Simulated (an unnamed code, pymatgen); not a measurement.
**Powder pattern of AlTc**

Space group P6_3/mmc (no. 194), a = 2.8509 Å, c = 8.3021 Å.

| site | atom | x | y | z |
| --- | --- | --- | --- | --- |
| 2a | Tc | 0 | 0 | 1/2 |
| 2c | Al | 1/3 | 2/3 | 1/4 |

The structure is made up (other elements in a known structure type) and was relaxed with DFT (PBE) in that symmetry; it need not be stable.

Q: Which lines appear with neutrons of λ = 1 Å between 0° and 70°, and how strong are they (lines of intensity 1 or more; isotropic B of 0.66 Å² (Tc) and 1.25 Å² (Al))?

```tsv
2θ (°)	d (Å)	I	hkl
13.836	4.1510	10.5	002
23.368	2.4690	25.0	100
24.395	2.3665	14.8	101
27.257	2.1220	100.0	102
27.880	2.0755	22.8	004
31.495	1.8423	8.5	103
36.687	1.5887	20.2	104
41.068	1.4255	29.9	110
42.367	1.3837	1.2	006
42.556	1.3778	4.2	105
43.539	1.3482	6.9	112
47.786	1.2345	6.0	200
48.345	1.2211	3.1	201
48.942	1.2070	28.9	106
49.993	1.1833	27.6	202
50.368	1.1750	38.1	114
52.655	1.1274	2.5	203
55.770	1.0691	2.2	107
56.232	1.0610	8.6	204
57.607	1.0378	4.7	008
60.477	0.9928	3.9	116
60.624	0.9907	1.7	205
63.019	0.9567	6.9	108
64.797	0.9332	6.5	210
65.255	0.9273	2.9	211
65.748	0.9212	15.1	206
66.621	0.9105	29.3	212
68.867	0.8843	2.5	213
```

The strongest lines are 102 at 27.26°, 114 at 50.37° and 110 at 41.07°. These are simulated lines (pymatgen; kinematic powder neutron diffraction, constant wavelength, bound coherent scattering lengths of natural elements, Lorentz factor 1/(sin² θ cos θ), nuclear scattering alone).

Intensity goes as |F|² × multiplicity × Lorentz factor, with F = Σ b exp(−B s²) × Σ exp 2πi(hx + ky + lz) over the elements, s = sin θ/λ (b in fm):

| hkl | s (Å⁻¹) | Tc: b·T × phase sum | Al: b·T × phase sum | abs F | m | L | I |
| --- | --- | --- | --- | --- | --- | --- | --- |
| 102 | 0.236 | 6.56 × (2.00) | 3.22 × (1.00) | 16.3 | 12 | 18.5 | 100.0 |
| 106 | 0.414 | 6.07 × (2.00) | 2.78 × (1.00) | 14.9 | 12 | 6.4 | 28.9 |
| 004 | 0.241 | 6.54 × (2.00) | 3.21 × (2.00) | 19.5 | 2 | 17.8 | 22.8 |

For 102, |F| is 84 % of what all atoms in phase would give; for 106 it is 84 %.

Measured cost of the runs behind these results (AlTc), all on 4 threads of Arm Neoverse V2, shared host:

| program | run | level | atoms | k-mesh | cutoff | wall time |
| --- | --- | --- | --- | --- | --- | --- |
| pymatgen | neutron powder pattern | – | – | – | – | 1 s |
| unnamed code | cell relaxation | PBE | 4 | 9×9×4 | 500 eV | 9.5 s |

[Logs are printed without paths, hosts, clocks, repeated set-up lines and the standing remarks that a program may print on its own settings, such as how far it seeks lower states.]

[A formula made up here can match a known compound.]
